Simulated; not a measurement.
# Calculated records

```
! title: F-terminated C(111) slab, 1 bilayer: phonons and vibrational spectra
! method: DFT PBE, scalar-relativistic, plane waves, PAW
! program: unnamed code
! settings of one run: cutoff 420 eV, 12×12×1 k-mesh, 6×6×1 q-mesh, fixed occupations
! cost: 4 runs, 4.3 min in all on 8 threads of Arm Neoverse V2, shared host (the runs of this entry)
! notes: Values taken over the cell’s volume include its vacuum. The program’s warnings: phonon interpolation lacks quadrupole term and symmetry narrowed by fft grid. In a sheet or slab the interpolated bending branch near Γ is rough, since the rotational sum rule isn’t imposed. The starting cell was built on a prototype and not taken from a measurement. These are harmonic frequencies at zero temperature: anharmonic shifts, linewidths and thermal expansion are left out.
! space group after relaxation (within 0.01 Å): P-3m1
! area per atom: 1.47 Å²
! gap on the k-mesh: 3.21 eV
! highest optical mode at the zone centre (no LO-TO term): 1297 cm⁻¹
! lowest optical zone-centre mode: 255 cm⁻¹
! largest Born charge (third of the trace): 0.301 e
! lowest mode on the q mesh (acoustic modes at Γ apart): 75.3 cm⁻¹
! highest frequency on the path or at a solved wavevector: 1297 cm⁻¹
! zero-point energy per atom: 122 meV
! heat capacity at 300 K: 13.0 J/(mol atoms K)
! vibrational entropy at 300 K: 10.7 J/(mol atoms K)
! imaginary modes on the 6×6×1 q mesh: none
CELL_PARAMETERS angstrom
2.60614 0.00000 0.00000
-1.30307 2.25698 0.00000
0.00000 0.00000 30.35054
ATOMIC_POSITIONS crystal
C 0.00000 0.00000 0.26001
C 0.33333 0.66667 0.27624
F 0.00000 0.00000 0.21481
F 0.33333 0.66667 0.32144
```

[Logs are printed without paths, hosts, clocks, repeated set-up lines and the standing remarks that a program may print on its own settings, such as how far it seeks lower states.]

[Hosts, paths, dates, database ids (printed as entryN), source tags and the programs' standing remarks are cut or masked in the printed files.]
